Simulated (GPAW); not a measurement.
# Ballistic transport through a Pd chain with an Au atom on top of one atom, cheap and dear, part 2 of 2

Aim: T(E), conductance and thermopower of a Pd chain with an Au atom on top of one atom, and what cheaper settings cost in accuracy.

GPAW 26.7.0; GPAW LCAO, PAW setups; Landauer transmission from Green's functions with principal layers (ASE), zero bias.

So far, transmission at the Fermi level (one spin): step 2 (GPAW, dzp, PBE, GPAW) 3.32; step 3 (basis szp(dzp), PBE, GPAW) 3.07; step 4 (basis sz(dzp), PBE, GPAW) 3.10; step 5 (revPBE) 3.30.

### Step 8. Functional RPBE, basis sz(dzp): xc = "RPBE" and basis = "sz(dzp)"

The functional moves levels against the Fermi level. A smaller basis is cheaper in every inversion.

This step: GPAW LCAO, PAW setups; Landauer transmission from Green's functions with principal layers (ASE), zero bias (GPAW 26.7.0).

run.py

```python
import json
import numpy as np
from ase import Atoms
from ase.transport.calculators import TransportCalculator
from gpaw import GPAW, FermiDirac
from gpaw.lcao.tools import get_lcao_hamiltonian
from scipy.linalg import eigh

# The junction with lead layers at both ends, along the third cell vector
device = Atoms(
    ['Pd', 'Pd', 'Pd', 'Pd', 'Pd', 'Pd', 'Pd', 'Pd', 'Au', 'Pd', 'Pd', 'Pd', 'Pd', 'Pd', 'Pd', 'Pd'],
    positions=[
        [4.50000, 4.50000, 1.25000],
        [4.50000, 4.50000, 3.75000],
        [4.50000, 4.50000, 6.25000],
        [4.50000, 4.50000, 8.75000],
        [4.50000, 4.50000, 11.25000],
        [4.50000, 4.50000, 13.75000],
        [4.50000, 4.50000, 16.25000],
        [4.50000, 4.50000, 18.75000],
        [6.91940, 4.50000, 18.75000],
        [4.50000, 4.50000, 21.25000],
        [4.50000, 4.50000, 23.75000],
        [4.50000, 4.50000, 26.25000],
        [4.50000, 4.50000, 28.75000],
        [4.50000, 4.50000, 31.25000],
        [4.50000, 4.50000, 33.75000],
        [4.50000, 4.50000, 36.25000]],
    cell=[[9.0, 0.0, 0.0], [0.0, 9.0, 0.0], [0.0, 0.0, 37.5]],
    pbc=True)

# One principal layer of the lead: the first 5 atoms of the device
lead = Atoms(
    ['Pd', 'Pd', 'Pd', 'Pd', 'Pd'],
    positions=[
        [4.50000, 4.50000, 1.25000],
        [4.50000, 4.50000, 3.75000],
        [4.50000, 4.50000, 6.25000],
        [4.50000, 4.50000, 8.75000],
        [4.50000, 4.50000, 11.25000]],
    cell=[[9.0, 0.0, 0.0], [0.0, 9.0, 0.0], [0.0, 0.0, 12.5]],
    pbc=True)

settings = dict(mode='lcao', basis='sz(dzp)', xc='RPBE', h=0.2,
                occupations=FermiDirac(0.1), maxiter=250,
                mixer=dict(beta=0.1, nmaxold=8, weight=100.0),
                convergence=dict(density=0.0001))
energies = np.arange(-3, 3 + 1e-9, 0.075)
eta = 0.0001
n1, n2 = 1, 1
# k and -k transmit alike, so half of the mesh across the current serves
mesh = [(i, j) for i in range(n1) for j in range(n2) if (i, j) <= (-i % n1, -j % n2)]
weights = np.array([1 if (i, j) == (-i % n1, -j % n2) else 2 for i, j in mesh]) / (n1 * n2)

# [... helper functions left out ...]
fermi_lead = ground_state(lead, (1, 1, 9), 'lead.txt')
fermi_device = ground_state(device, (1, 1, 2), 'device.txt')
# [... loop over the mesh left out, but for ...]
        # Shift the lead onto the potential of the device's first layer
        shift = ((H[:, 0, 0] - H0[:, 0, 0]) / S0[0, 0]).real.mean()
# [...]
kT = 8.617333e-5 * 300
bias = [0.1, 0.2, 0.5, 1.0, 1.5, 2.0]
# [... integrals and printing left out ...]
```

Launch:

```
$ OMP_NUM_THREADS=1 OPENBLAS_NUM_THREADS=1 python run.py
```

The program printed:

```text
basis functions: device 186, principal layer 60
Fermi level: lead -4.0429 eV, device -3.9223 eV; lead shifted by -0.0001 eV
largest coupling past the next layer 1.04e-04 eV, largest misfit of the first layer 0.034 eV
  E-E_F (eV)   T (one spin)  [channel counts left out]
    -3.000    9.9361e-01
    -2.925    9.9336e-01
    -2.850    9.9392e-01
    -2.775    9.9484e-01
    -2.700    9.9586e-01
    -2.625    1.7071e+00
    -2.550    2.0608e+00
    -2.475    2.2087e+00
    -2.400    1.8112e+00
    -2.325    2.3534e+00
    -2.250    2.3899e+00
    -2.175    2.3850e+00
    -2.100    2.3662e+00
    -2.025    2.3423e+00
    -1.950    2.3156e+00
    -1.875    2.2866e+00
[...]
2.475    9.7534e-01
     2.550    9.7972e-01
     2.625    9.8303e-01
     2.700    9.8553e-01
     2.775    9.8744e-01
     2.850    9.8890e-01
     2.925    9.9001e-01
     3.000    9.9086e-01
conductance at 300 K: 2.4661 G0 a cell; thermopower 42.63 uV/K
current from the zero-bias T(E) at 0.1 V: 18.543 uA
current from the zero-bias T(E) at 0.2 V: 34.984 uA
current from the zero-bias T(E) at 0.5 V: 76.987 uA
current from the zero-bias T(E) at 1.0 V: 139.76 uA
current from the zero-bias T(E) at 1.5 V: 204.02 uA
current from the zero-bias T(E) at 2.0 V: 269.15 uA
```

Run time: 2.5 min. Hardware: 1 thread of Arm Neoverse V2, shared host; peak memory 1.4 GiB.

This step gave:

```
conductance                                    : 2.466 G₀
largest coupling past the next principal layer : 1.04e-4 eV
largest misfit of the first principal layer    : 0.03385 eV
shift that aligns the lead                     : -1.45e-4 eV
basis functions of the junction                : 186
basis functions of a principal layer           : 60
transmission at the Fermi level (one spin)     : 2.997
```

One spin. Transmission, zone mean against energy, zero at the Fermi level:

| energy (eV) | transmission, zone mean |
| --- | --- |
| -3.00 | 0.994 |
| -2.70 | 0.996 |
| -2.48 | 2.21 |
| -2.40 | 1.81 |
| -2.25 | 2.39 |
| -2.17 | 2.38 |
| -1.88 | 2.29 |
| -1.57 | 2.11 |
| -1.27 | 2.27 |
| -1.12 | 3.38 |
| -0.97 | 2.97 |
| -0.75 | 3.09 |
| -0.45 | 2.74 |
| -0.15 | 3.11 |
| -0.07 | 3.16 |
| 0.00 | 3.00 |
| 0.15 | 0.471 |
| 0.45 | 0.395 |
| 0.75 | 0.357 |
| 0.97 | 0.271 |
| 1.27 | 0.0339 |
| 1.57 | 0.280 |
| 1.88 | 0.789 |
| 2.17 | 0.936 |
| 2.40 | 0.969 |
| 2.70 | 0.986 |
| 3.00 | 0.991 |

Not self-consistent under bias; the bias window is split evenly. Current through one cell, from the zero-bias transmission against bias:

| bias (V) | current through one cell, from the zero-bias transmission (μA) |
| --- | --- |
| 0.100 | 18.5 |
| 0.200 | 35.0 |
| 0.500 | 77.0 |
| 1.000 | 140 |
| 1.500 | 204 |
| 2.000 | 269 |

The transmission of the three most open eigenchannels by energy, zero at the Fermi level:

| energy (eV) | channel 1 | channel 2 | channel 3 |
| --- | --- | --- | --- |
| -3.00 | 0.994 | 5.0e-9 | 0 |
| -2.85 | 0.994 | 4.9e-9 | 0 |
| -2.70 | 0.996 | 4.9e-9 | 2.4e-11 |
| -2.55 | 0.998 | 0.945 | 0.118 |
| -2.33 | 0.998 | 0.980 | 0.376 |
| -2.17 | 0.997 | 0.996 | 0.393 |
| -2.02 | 0.994 | 0.993 | 0.356 |
| -1.88 | 0.988 | 0.977 | 0.321 |
| -1.73 | 0.971 | 0.951 | 0.301 |
| -1.57 | 0.914 | 0.766 | 0.427 |
| -1.35 | 0.973 | 0.599 | 0.183 |
| -1.20 | 0.994 | 0.990 | 0.281 |
| -1.05 | 0.993 | 0.984 | 0.950 |
| -0.90 | 0.990 | 0.987 | 0.916 |
| -0.75 | 0.995 | 0.992 | 0.987 |
| -0.60 | 0.997 | 0.995 | 0.982 |
| -0.38 | 0.988 | 0.962 | 0.916 |
| -0.23 | 0.986 | 0.981 | 0.901 |
| -0.07 | 0.987 | 0.971 | 0.844 |
| 0.00 | 0.978 | 0.949 | 0.662 |
| 0.07 | 0.579 | 0.323 | 6.3e-9 |
| 0.23 | 0.438 | 4.3e-9 | 0 |
| 0.38 | 0.405 | 4.3e-9 | 0 |
| 0.60 | 0.381 | 4.3e-9 | 0 |
| 0.75 | 0.357 | 4.2e-9 | 0 |
| 0.90 | 0.309 | 4.2e-9 | 0 |
| 1.05 | 0.222 | 4.1e-9 | 0 |
| 1.20 | 0.0953 | 3.9e-9 | 0 |
| 1.35 | 6.6e-4 | 2.3e-9 | 0 |
| 1.57 | 0.280 | 3.9e-9 | 0 |
| 1.73 | 0.594 | 3.8e-9 | 0 |
| 1.88 | 0.789 | 3.7e-9 | 0 |
| 2.02 | 0.887 | 3.5e-9 | 0 |
| 2.17 | 0.936 | 3.4e-9 | 0 |
| 2.33 | 0.962 | 3.3e-9 | 0 |
| 2.55 | 0.980 | 3.0e-9 | 0 |
| 2.70 | 0.986 | 2.9e-9 | 0 |
| 2.85 | 0.989 | 2.7e-9 | 0 |
| 3.00 | 0.991 | 2.5e-9 | 0 |

The conductance, 2.47 G₀, lies 24 % below that of the dzp run.

### Step 9. Grid spacing 0.3

The real-space grid carries density and potential; a coarse one breaks translation symmetry along the lead and scatters electrons that should pass.

Changes to run.py since step 8:

```diff
@@ -43,3 +43,3 @@
 
-settings = dict(mode='lcao', basis='sz(dzp)', xc='RPBE', h=0.2,
+settings = dict(mode='lcao', basis='dzp', xc='PBE', h=0.3,
                 occupations=FermiDirac(0.1), maxiter=250,
```

The program printed:

```text
basis functions: device 420, principal layer 135
Fermi level: lead -4.0361 eV, device -3.9090 eV; lead shifted by -0.0005 eV
largest coupling past the next layer 1.07e-04 eV, largest misfit of the first layer 0.048 eV
  E-E_F (eV)   T (one spin)  [channel counts left out]
    -3.000    9.9695e-01
    -2.925    9.9766e-01
    -2.850    9.9800e-01
    -2.775    9.9815e-01
    -2.700    9.9818e-01
    -2.625    1.2733e+00
    -2.550    1.8642e+00
    -2.475    1.9915e+00
    -2.400    2.0846e+00
    -2.325    2.1571e+00
    -2.250    2.1973e+00
    -2.175    2.2034e+00
    -2.100    2.1828e+00
    -2.025    2.1435e+00
    -1.950    2.0869e+00
    -1.875    1.9811e+00
[...]
2.475    9.9215e-01
     2.550    9.9277e-01
     2.625    9.9322e-01
     2.700    9.9352e-01
     2.775    9.9371e-01
     2.850    9.9379e-01
     2.925    9.9378e-01
     3.000    9.9368e-01
conductance at 300 K: 3.2464 G0 a cell; thermopower 9.701 uV/K
current from the zero-bias T(E) at 0.1 V: 24.832 uA
current from the zero-bias T(E) at 0.2 V: 47.46 uA
current from the zero-bias T(E) at 0.5 V: 97.707 uA
current from the zero-bias T(E) at 1.0 V: 170.89 uA
current from the zero-bias T(E) at 1.5 V: 257.5 uA
current from the zero-bias T(E) at 2.0 V: 330.53 uA
```

It took 2.1 min on 1 thread; peak memory 0.71 GiB.

The run finished with changed settings (h = 0.3); it serves as a test.

The two runs compared:

| quantity | this run | sound run | difference |
| --- | --- | --- | --- |
| conductance (G₀) | 3.2464 | 3.2299 | 0.0165 |
| largest coupling past the next principal layer (eV) | 1.072e-4 | 1.071e-4 | 1.2e-7 |
| largest misfit of the first principal layer (eV) | 0.048320 | 0.046500 | 0.00182 |
| shift that aligns the lead (eV) | -5.496e-4 | -1.409e-4 | -4.1e-4 |
| transmission at the Fermi level (one spin) | 3.3378 | 3.3213 | 0.0165 |

### Step 10. Results

```yaml
conductance: 3.23 G₀
transmission_at_the_fermi_level_mean_of_the_spins: 3.32
```

In the dzp basis the junction conducts 3.23 G₀ at 300 K, with T = 3.32 a spin at the Fermi level; no smaller basis tried comes within 10 % of that conductance. At the Fermi level the three most open eigenchannels pass 1.00, 0.98 and 0.86. Measured against the first run (dzp), the nearest curve is that of dzp-revPBE (r.m.s. 0.11) and the farthest that of sz (0.51). Over the compared runs wall time goes from 119 s (sz) to 284 s (dzp), on a shared host. The geometry was built from estimated bond lengths and not relaxed, so the numbers describe this model structure. The run had no spin polarisation, so a magnetic state, which chains and small molecules with open shells often have, wasn't tested. Spin-orbit coupling is left out, which matters for the heavy atoms here. An evenly spaced straight chain is an idealisation: free chains tend to dimerise, zigzag or, where a band edge lies near the Fermi level, turn magnetic. The currents use the zero-bias T(E) throughout, which holds only while the bias is small against the distance to the nearest feature. The thermopower isn't quoted: it samples T(E) farther from the Fermi level than the conductance does, and the energy grid wasn't tested for it.

[Logs are printed without paths, hosts, clocks, repeated set-up lines and the standing remarks that a program may print on its own settings, such as how far it seeks lower states.]

[Hosts, paths, dates, database ids (printed as entryN), source tags and the programs' standing remarks are cut or masked in the printed files.]
